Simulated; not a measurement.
# Simulated STM of Hf(0001)-c(4x2)-Sb, hcp site

Aim: Tersoff-Hamann images and vacuum spectra of Hf(0001)-c(4x2)-Sb, hcp site.

Program: an electronic-structure code. Level of theory: plane-wave DFT, PBE-D3(BJ), built-in PAW, in the first sound run; inputs show where later runs differ. Results are calculated unless marked as measured.

## 1. Set-up

The cell holds 17 atoms: 16 Hf and 1 Sb. Its edges and angles: a = 6.400 Å, b = 5.543 Å, c = 27.209 Å, α = 90.0°, β = 90.0°, γ = 90.0°. Vacuum lies along c.

## 2. Relaxing the slab

The structure is relaxed first, because levels and dipoles at a surface follow the positions of the outer atoms.

File input.yaml:

```yaml
crystal:
  lattice:
    - [6.4, 0.0, 0.0]
    - [0.0, 5.5425625842, 0.0]
    - [0.0, 0.0, 27.2090637575]
  atoms:
    - { symbol: Hf, position: [0.0, 0.33333333, 0.3123959014] }
    - { symbol: Hf, position: [0.25, 0.83333333, 0.3123959014] }
    - { symbol: Hf, position: [0.5, 0.33333333, 0.3123959014] }
    - { symbol: Hf, position: [0.75, 0.83333333, 0.3123959014] }
    - { symbol: Hf, position: [0.0, 0.0, 0.4054237256] }
    - { symbol: Hf, position: [0.25, 0.5, 0.4054237256] }
    - { symbol: Hf, position: [0.5, 0.0, 0.4054237256] }
    - { symbol: Hf, position: [0.75, 0.5, 0.4054237256] }
    - { symbol: Hf, position: [0.0, 0.33333333, 0.4984515499] }
    - { symbol: Hf, position: [0.25, 0.83333333, 0.4984515499] }
    - { symbol: Hf, position: [0.5, 0.33333333, 0.4984515499] }
    - { symbol: Hf, position: [0.75, 0.83333333, 0.4984515499] }
    - { symbol: Hf, position: [0.0, 0.0, 0.5914793741] }
    - { symbol: Hf, position: [0.25, 0.5, 0.5914793741] }
    - { symbol: Hf, position: [0.5, 0.0, 0.5914793741] }
    - { symbol: Hf, position: [0.75, 0.5, 0.5914793741] }
    - { symbol: Sb, position: [0.5, 0.3333333333, 0.6876040986] }
kpoints:
  mp_grid: { grid: [5, 5, 1] }
hamiltonian:
  xc: pbe
  dispersion: d3bj
scf:
  occupations: { method: fermi_dirac, width: 0.1 }
  convergence: { dr2_threshold: 1.0e-08 }
efield:
  axis: 3
  dipole_correction: true
  ramp_position: 0.97
  ramp_width: 0.06
relax:
  f_tol: 0.015
  max_steps: 90
  constraints: [{ sites: [0, 1, 2, 3, 4, 5, 6, 7] }]
output:
  write_potential: true
  write_density: true
  volumetric_format: npy
```

Started as:

```console
dft run input.yaml --threads 4 --pin off --max-ram 6144MiB --backend cpu --events-out ev --progress --plain --runs-dir out
```

Numbers of over 12 decimals in the logs are rounded to 6 here.

The program printed:

```text
Engine: dft, x86_64-unknown-linux-gnu
Pseudopotentials: kind: paw
Pseudopotential: Hf, paw, valence charge 26, recommended cutoff 420 eV (normal), Hf.paw
Pseudopotential: Sb, paw, valence charge 15, recommended cutoff 420 eV (normal), Sb.paw
Functional definition: PBE
  parameter kappa = 0.804
  parameter beta = 0.066725
  exchange = pbe_x(kappa = kappa, mu = beta*pi^2/3)
  correlation = pbe_c(beta = beta)
Crystal: 17 atoms, lattice volume = 965.171 Å³
Basis set: ecut = 420 eV, 18901 PW (Γ), exchange–correlation on 90×80×384 points (8 copies of the dense FFT grid, shifted against one another)
Bands: 259, of which v1, the nominal top of the filled ones, is band 216 counted from 1 (215 counted from 0)
Symmetry: 2 space group operations
Space group: Pm (ITA 6), of the structure as read, at distance tolerance 9.9e-5 Å
k-points: 9 of 25 (time reversal used)
Non-local potential: Hf, projectors of the file, l = 0: 3, l = 1: 2, l = 2: 2, l = 3: 3
Non-local potential: Sb, projectors of the file, l = 0: 2, l = 1: 2, l = 2: 2, l = 3: 2
PAW form: soft (Blöchl's): semilocal exchange-correlation on the pseudo side does not see the compensation charge
PAW one-centre angular grid: Hf, 590 points (default); XC on 64 Gauss nodes
PAW one-centre angular grid: Sb, 590 points (default); XC on 64 Gauss nodes
Initial density: superposition of atomic densities (neutral atoms: chi_scale 0, normalization atom), corrected by the library's trained network
Initial wavefunctions: pseudopotential atomic-orbital guess
Functional: x = pbe(κ = 0.804, μ = 0.219515), c = pbe(β = 0.066725)
SCF iter   1: F=—  HF=-258025.776239 eV  |F-HF|=—  |Δ(HF+E_count)|=         —  Δρ=7.12e-3  dr2=1.23e1  ethr=1.77e-3  p=-0.130 e·Å  D=-2.43e-2 V/Å  ΔV_dip=0.66 eV  dr2_dipole=1.20e-1  V_vac-E_F(+/−)=5.14/4.48 eV  ⟨swp⟩=6.0  Hψ=7521  notcnv=0  defer=19
efield: sawtooth ramp at fractional position 0.9700 (set: `efield.ramp_position`, or a place that a band, a saddle search or an elastic batch's reference lends), width 0.0600; the density the first Hamiltonian is built on has a dipole p = -0.130 e·Å; the dipole correction subtracts the counter field D = -2.43e-2 V/Å, which shifts the + side's vacuum level by +0.66 eV against the − side's; the planar-averaged density in the ramp window peaks in size at 4.7e-5 e/Å³
preconditioner: auto → LDOS  [metal: Δε(μ)=0.017 eV  Ē_g=17.152 eV  σ=0.100 eV  W_gap=0.04  n_scr=228 (ndim 8)  ℏωp=23.9 eV  f_vac=0.545  D(μ)=21.23/eV (n_scr^D=126)  β→1.0]
SCF iter   2: F=—  HF=-258025.440072 eV  |F-HF|=—  |Δ(HF+E_count)|=   3.36e-1  Δρ=3.10e-3  dr2=1.12e0  ethr=1.77e-3  p=-0.020 e·Å  D=-3.77e-3 V/Å  ΔV_dip=0.10 eV  dr2_dipole=7.27e-2  V_vac-E_F(+/−)=4.43/4.33 eV  ⟨swp⟩=2.4  Hψ=2891  notcnv=0  defer=72
SCF iter   3: F=—  HF=-258025.383138 eV  |F-HF|=—  |Δ(HF+E_count)|=   5.69e-2  Δρ=9.83e-4  dr2=4.51e-2  ethr=2.60e-4  p=-0.070 e·Å  D=-1.32e-2 V/Å  ΔV_dip=0.36 eV  dr2_dipole=1.69e-5  V_vac-E_F(+/−)=4.73/4.37 eV  ⟨swp⟩=2.0  Hψ=3030  notcnv=0  defer=70
SCF iter   4: F=—  HF=-258025.376648 eV  |F-HF|=—  |Δ(HF+E_count)|=   6.49e-3  Δρ=2.74e-4  dr2=1.01e-3  ethr=1.05e-5  p=-0.067 e·Å  D=-1.26e-2 V/Å  ΔV_dip=0.34 eV  dr2_dipole=5.80e-5  V_vac-E_F(+/−)=4.70/4.36 eV  ⟨swp⟩=2.0  Hψ=4136  notcnv=0  defer=70
SCF iter   5: F=—  HF=-258025.376702 eV  |F-HF|=—  |Δ(HF+E_count)|=   5.42e-5  Δρ=9.32e-5  dr2=1.34e-4  ethr=2.35e-7  p=-0.066 e·Å  D=-1.23e-2 V/Å  ΔV_dip=0.33 eV  dr2_dipole=7.37e-6  V_vac-E_F(+/−)=4.69/4.36 eV  ⟨swp⟩=2.0  Hψ=4147  notcnv=0  defer=70
SCF iter   6: F=—  HF=-258025.376761 eV  |F-HF|=—  |Δ(HF+E_count)|=   5.85e-5  Δρ=3.62e-5  dr2=1.81e-5  ethr=3.10e-8  p=-0.066 e·Å  D=-1.25e-2 V/Å  ΔV_dip=0.34 eV  dr2_dipole=1.26e-6  V_vac-E_F(+/−)=4.69/4.35 eV  ⟨swp⟩=2.1  Hψ=4492  notcnv=0  defer=70
SCF iter   7: F=—  HF=-258025.376911 eV  |F-HF|=—  |Δ(HF+E_count)|=   1.50e-4  Δρ=1.44e-5  dr2=5.04e-6  ethr=4.20e-9  p=-0.066 e·Å  D=-1.25e-2 V/Å  ΔV_dip=0.34 eV  dr2_dipole=4.79e-7  V_vac-E_F(+/−)=4.69/4.35 eV  ⟨swp⟩=2.0  Hψ=4280  notcnv=0  defer=70
SCF iter   8: F=—  HF=-258025.376912 eV  |F-HF|=—  |Δ(HF+E_count)|=   8.52e-7  Δρ=5.11e-6  dr2=3.85e-7  ethr=1.17e-9  p=-0.066 e·Å  D=-1.25e-2 V/Å  ΔV_dip=0.34 eV  dr2_dipole=2.94e-9  V_vac-E_F(+/−)=4.69/4.35 eV  ⟨swp⟩=2.0  Hψ=4230  notcnv=0  defer=70
SCF iter   9: F=—  HF=-258025.376912 eV  |F-HF|=—  |Δ(HF+E_count)|=   2.36e-7  Δρ=1.93e-6  dr2=4.42e-8  ethr=8.92e-11  p=-0.066 e·Å  D=-1.25e-2 V/Å  ΔV_dip=0.34 eV  dr2_dipole=2.04e-13  V_vac-E_F(+/−)=4.69/4.35 eV  ⟨swp⟩=2.2  Hψ=4186  notcnv=0  defer=70
SCF iter  10: F=-258025.376912 eV  HF=-258025.376912 eV  |F-HF|=3.27e-8  |Δ(HF+E_count)|=   9.13e-8  Δρ=8.15e-7  dr2=7.40e-9  ethr=2.32e-12  p=-0.066 e·Å  D=-1.25e-2 V/Å  ΔV_dip=0.34 eV  dr2_dipole=4.28e-11  V_vac-E_F(+/−)=4.69/4.35 eV  ⟨swp⟩=10.9  Hψ=19962  notcnv=0
SCF 1 converged in 10 iterations: F = -258025.376912 eV  dr2 = 7.40e-9
  greatest PAW one-centre occupation: 0.999 electrons in one spin orbital (limit 2), on the Hf atom at site 2 (counted from 0), in its partial waves of l = 0
relax step   1: F+E_penalty+E_count = -258025.37691206 eV  Δ(F+E_penalty+E_count) = +0.000e0 eV  max|allowed force component| = 2.190e0 eV/Å  Δτ_max = 0.0000 Å  (10 SCF iters, accepted)
Initial density: handed on by an earlier stage of this run
Initial wavefunctions: those handed on with the density
iter 1 solved again at ethr=4.20e-4 eV; its pass at ethr=3.10e-3 eV (dr2=1.81e0 eV) is discarded
SCF iter   1: F=—  HF=-258025.920872 eV  |F-HF|=—  |Δ(HF+E_count)|=         —  Δρ=3.53e-3  dr2=1.94e0  ethr=4.20e-4  p=-0.066 e·Å  D=-1.25e-2 V/Å  ΔV_dip=0.34 eV  dr2_dipole=4.46e-1  V_vac-E_F(+/−)=4.70/4.36 eV  ⟨swp⟩=1.1  Hψ=7941  notcnv=0  defer=56
efield: sawtooth ramp at fractional position 0.9700 (set: `efield.ramp_position`, or a place that a band, a saddle search or an elastic batch's reference lends), width 0.0600; the density the first Hamiltonian is built on has a dipole p = -0.066 e·Å; the dipole correction subtracts the counter field D = -1.25e-2 V/Å, which shifts the + side's vacuum level by +0.34 eV against the − side's; the planar-averaged density in the ramp window peaks in size at 4.5e-7 e/Å³
preconditioner: auto → LDOS  [metal: Δε(μ)=0.006 eV  Ē_g=17.142 eV  σ=0.100 eV  W_gap=0.02  n_scr=228 (ndim 8)  ℏωp=23.9 eV  f_vac=0.551  D(μ)=21.71/eV (n_scr^D=130)  β→1.0]
[...]
relax step   7: F+E_penalty+E_count = -258025.99200592 eV  Δ(F+E_penalty+E_count) = -8.405e-4 eV  max|allowed force component| = 3.344e-2 eV/Å  Δτ_max = 0.0266 Å  (7 SCF iters, accepted)
SCF iter   1: F=—  HF=-258025.992241 eV  |F-HF|=—  |Δ(HF+E_count)|=         —  Δρ=2.16e-4  dr2=1.42e-3  ethr=5.27e-6  p=-0.058 e·Å  D=-1.09e-2 V/Å  ΔV_dip=0.30 eV  dr2_dipole=3.31e-8  V_vac-E_F(+/−)=4.67/4.37 eV  ⟨swp⟩=4.0  Hψ=5410  notcnv=0  defer=41
efield: sawtooth ramp at fractional position 0.9700 (set: `efield.ramp_position`, or a place that a band, a saddle search or an elastic batch's reference lends), width 0.0600; the density the first Hamiltonian is built on has a dipole p = -0.058 e·Å; the dipole correction subtracts the counter field D = -1.09e-2 V/Å, which shifts the + side's vacuum level by +0.30 eV against the − side's; the planar-averaged density in the ramp window peaks in size at 4.4e-7 e/Å³
preconditioner: auto → LDOS  [metal: Δε(μ)=0.024 eV  Ē_g=17.143 eV  σ=0.100 eV  W_gap=0.06  n_scr=228 (ndim 8)  ℏωp=23.9 eV  f_vac=0.556  D(μ)=20.71/eV (n_scr^D=118)  β→1.0]
SCF iter   2: F=—  HF=-258025.992097 eV  |F-HF|=—  |Δ(HF+E_count)|=   1.44e-4  Δρ=1.33e-4  dr2=4.01e-4  ethr=3.30e-7  p=-0.059 e·Å  D=-1.11e-2 V/Å  ΔV_dip=0.30 eV  dr2_dipole=1.96e-7  V_vac-E_F(+/−)=4.67/4.37 eV  ⟨swp⟩=2.9  Hψ=4418  notcnv=0  defer=43
SCF iter   3: F=—  HF=-258025.992054 eV  |F-HF|=—  |Δ(HF+E_count)|=   4.31e-5  Δρ=3.98e-5  dr2=3.16e-5  ethr=9.30e-8  p=-0.058 e·Å  D=-1.10e-2 V/Å  ΔV_dip=0.30 eV  dr2_dipole=5.41e-8  V_vac-E_F(+/−)=4.67/4.37 eV  ⟨swp⟩=3.0  Hψ=4081  notcnv=0  defer=43
SCF iter   4: F=—  HF=-258025.992323 eV  |F-HF|=—  |Δ(HF+E_count)|=   2.69e-4  Δρ=8.22e-6  dr2=1.18e-6  ethr=7.33e-9  p=-0.059 e·Å  D=-1.10e-2 V/Å  ΔV_dip=0.30 eV  dr2_dipole=4.93e-9  V_vac-E_F(+/−)=4.67/4.37 eV  ⟨swp⟩=2.9  Hψ=4237  notcnv=0  defer=43
SCF iter   5: F=—  HF=-258025.992323 eV  |F-HF|=—  |Δ(HF+E_count)|=   6.24e-7  Δρ=3.38e-6  dr2=2.08e-7  ethr=2.73e-10  p=-0.059 e·Å  D=-1.10e-2 V/Å  ΔV_dip=0.30 eV  dr2_dipole=1.17e-8  V_vac-E_F(+/−)=4.67/4.37 eV  ⟨swp⟩=3.0  Hψ=4325  notcnv=0  defer=43
SCF iter   6: F=—  HF=-258025.992323 eV  |F-HF|=—  |Δ(HF+E_count)|=   4.15e-8  Δρ=1.32e-6  dr2=1.51e-8  ethr=4.83e-11  p=-0.059 e·Å  D=-1.10e-2 V/Å  ΔV_dip=0.30 eV  dr2_dipole=9.35e-11  V_vac-E_F(+/−)=4.67/4.37 eV  ⟨swp⟩=3.0  Hψ=4352  notcnv=0  defer=43
SCF iter   7: F=-258025.992323 eV  HF=-258025.992323 eV  |F-HF|=8.00e-9  |Δ(HF+E_count)|=   3.51e-8  Δρ=4.29e-7  dr2=2.03e-9  ethr=2.32e-12  p=-0.059 e·Å  D=-1.10e-2 V/Å  ΔV_dip=0.30 eV  dr2_dipole=2.43e-13  V_vac-E_F(+/−)=4.67/4.37 eV  ⟨swp⟩=11.9  Hψ=20288  notcnv=0
SCF 8 converged in 7 iterations: F = -258025.992323 eV  dr2 = 2.03e-9
relax step   8: F+E_penalty+E_count = -258025.99232349 eV  Δ(F+E_penalty+E_count) = -3.176e-4 eV  max|allowed force component| = 6.630e-3 eV/Å  Δτ_max = 0.0165 Å  (7 SCF iters, accepted)
NSCF: frozen V_eff on 9 k-points
the band table was solved once a step of the walk had ended and its energy, with any forces and stress, was formed, with the checks that follow a solve (8331 applications of the Hamiltonian). They found nothing against the state; the energy, forces and stress were not computed again (output.eigenvalues in the input reference)
WARN: The output density's exchange-correlation potential varies sharply where the density is thin. Do not read a vacuum level from v_tot or v_xc, or from such a field of the output density. On a cell that repeats whose density bears no net charge and no dipole along the vacuum's axis use v_es (v_loc + v_h of the components); under efield.dipole_correction with no amplitude use v_es + v_field, which holds any externa [...]
SCF converged after 7 iterations
Free energy (F): -258025.992323 eV
Harris-Foulkes:  -258025.992323 eV  (|F-HF|=8.00e-9)
Internal energy: -258025.308537 eV  (E = F + TS)
E sigma→0 (E₀):  -258025.650430 eV
Entropy (-TS):   -0.683786 eV (-40.223 meV/atom)
Fermi energy:    5.058804 eV
Dipole field:    D = -0.010984 V/Å  (p = -0.058590 e·Å, saw-weighted, corrected)
Work function:   Φ+ = 4.6680 eV   Φ− = 4.3691 eV
Levels:          The Fermi level and band energies are counted from a zero that moves with the ramp; work functions are not
--- Per-component energies (eV) ---
  E_band       = -5841.223443
  E_kinetic    = 6981.989567
  E_local      = -910963.824592  (includes V_loc(G=0)·N_el)
  E_nonlocal   = -19548.299231
  E_hartree    = 449888.594720
  E_xc         = -4931.252687
  E_vxc        = -4342.924490  (∫ρ·V_xc dr)
  E_paw        = -115418.177114  (= ΣΔE_a)
  E_vpaw       = 22259.898670  (= ΣTr[D̂ρ^β])
  E_aug_tail   = -0.000022  (compensation charges beyond the density's cutoff)
  E_efield     = 0.000322  (sawtooth field / dipole correction)
  E_vefield    = -5.255045  (∫n·V_field dr)
  E_ewald      = 335971.366667
  E_disp       = -5.706168  (pairwise vdW)
  E_smearing   = -0.683786  (= −TS)
  E_closure    = -0.000000  (closes the sum)
  Σ components = -258025.992323   (vs F -258025.992323, Δ=0.00e0)
--- Forces (eV/Å), atoms counted from 1 ---
  atom   1  Hf     0.00000000     0.03412286     0.69670095
  atom   2  Hf     0.01608356    -0.01436102     0.69567886
  atom   3  Hf     0.00000000    -0.02630234     0.73045976
  atom   4  Hf    -0.01608356    -0.01436102     0.69567886
  atom   5  Hf     0.00000000    -0.00772976    -0.71158331
  atom   6  Hf    -0.08762003     0.04327756    -0.73400396
  atom   7  Hf     0.00000000    -0.05649373    -0.63998168
  atom   8  Hf     0.08762003     0.04327756    -0.73400396
  atom   9  Hf     0.00000000     0.00271166     0.00033586
  atom  10  Hf    -0.00259875     0.00078837     0.00098497
  atom  11  Hf     0.00000000    -0.00663028     0.00303058
  atom  12  Hf     0.00259875     0.00078837     0.00098497
  atom  13  Hf     0.00000000    -0.00461446     0.00055430
  atom  14  Hf     0.00210091     0.00240365    -0.00062798
  atom  15  Hf     0.00000000    -0.00003977     0.00057763
  atom  16  Hf    -0.00210091     0.00240365    -0.00062798
  atom  17  Sb     0.00000000     0.00076991    -0.00416053
  max |Σ_I F_I| component: 1.12e-5 eV/Å
--- Band table (eV; the first three rows and the last of 9) ---
  k-point 0: bands = [... 212 lower, 4.9436, 5.0839, 5.2293, 5.2302, 5.2976, 5.3139, 5.3945, 5.5308, ... 39 higher]
  k-point 1: bands = [... 212 lower, 5.0792, 5.0812, 5.2320, 5.2826, 5.4015, 5.4085, 5.5812, 5.6093, ... 39 higher]
  k-point 2: bands = [... 212 lower, 4.8275, 4.9566, 5.0990, 5.2345, 5.3071, 5.3479, 5.4528, 5.6491, ... 39 higher]
  k-point 8: bands = [... 212 lower, 4.4366, 4.5770, 4.6945, 4.8375, 4.8755, 4.9738, 5.3056, 5.3548, ... 39 higher]
--- Relaxed structure (8 steps of the walk, 8 accepted, 0 SCFs on fresh bases) ---
  F+E_penalty+E_count = -258025.99232349 eV   max|allowed force component| = 6.630e-3 eV/Å
  atoms:
    - { symbol: Hf, position: [0.0, 0.33333333, 0.3123959014] }
    - { symbol: Hf, position: [0.25, 0.83333333, 0.3123959014] }
    - { symbol: Hf, position: [0.5, 0.33333333, 0.3123959014] }
    - { symbol: Hf, position: [0.750000, 0.83333333, 0.3123959014] }
    - { symbol: Hf, position: [0.0, 0.0, 0.4054237256] }
    - { symbol: Hf, position: [0.25, 0.5, 0.4054237256] }
    - { symbol: Hf, position: [0.5, 0.0, 0.4054237256] }
    - { symbol: Hf, position: [0.750000, 0.5, 0.4054237256] }
    - { symbol: Hf, position: [0.0, 0.326003, 0.500614] }
    - { symbol: Hf, position: [0.244816, 0.835286, 0.500098] }
    - { symbol: Hf, position: [0.5, 0.338489, 0.499113] }
    - { symbol: Hf, position: [0.755184, 0.835286, 0.500098] }
    - { symbol: Hf, position: [0.0, -0.00320854, 0.589861] }
    - { symbol: Hf, position: [0.252261, 0.500105, 0.588473] }
    - { symbol: Hf, position: [0.5, -0.000383028, 0.587115] }
    - { symbol: Hf, position: [0.747739, 0.500105, 0.588473] }
    - { symbol: Sb, position: [0.5, 0.322285, 0.670800] }
```

Wall time 14 min (4 threads of Intel Xeon Platinum 8259CL at 2.50GHz (Skylake/Cascade Lake), shared host); peak memory 5.2 GiB.

Step by step:

```tsv
step	energy less that of the first step (eV)	largest force component (eV/Å)
1	0.0000	2.1897
2	-0.4648	1.2636
3	-0.5930	0.2154
4	-0.6054	0.1845
5	-0.6139	0.0449
6	-0.6143	0.0603
7	-0.6151	0.0334
8	-0.6154	0.0066
```

The run keeps the 2 symmetry operations that it works with, so distortions that break them were not tested.

The atoms that moved most (Å):

```tsv
atom	dx	dy	dz	length
Sb17	0.000	-0.061	-0.457	0.461
Hf15	0.000	-0.002	-0.119	0.119
Hf14	0.014	0.001	-0.082	0.083
Hf16	-0.014	0.001	-0.082	0.083
Hf9	0.000	-0.041	0.059	0.071
Hf10	-0.033	0.011	0.045	0.057
Hf12	0.033	0.011	0.045	0.057
Hf13	0.000	-0.018	-0.044	0.047
```

This step gave:

```yaml
energy_at_zero_smearing: -258025.6504 eV
work_function_upper_face: 4.668 eV
work_function_lower_face: 4.369 eV
dipole_along_the_normal: -0.05859 e·Å
step_between_the_vacuum_levels: 0.2989 eV
```

The relaxation took 8 steps and lowered the energy by 0.62 eV; the largest force on the free atoms ends at 0.0066 eV/Å.

The work function of the upper face is 4.67 eV.

(Continued in part 2 of 3.)

[Logs are printed without paths, hosts, clocks, repeated set-up lines and the standing remarks that a program may print on its own settings, such as how far it seeks lower states.]

[Hosts, paths, dates, database ids (printed as entryN), source tags and the programs' standing remarks are cut or masked in the printed files.]
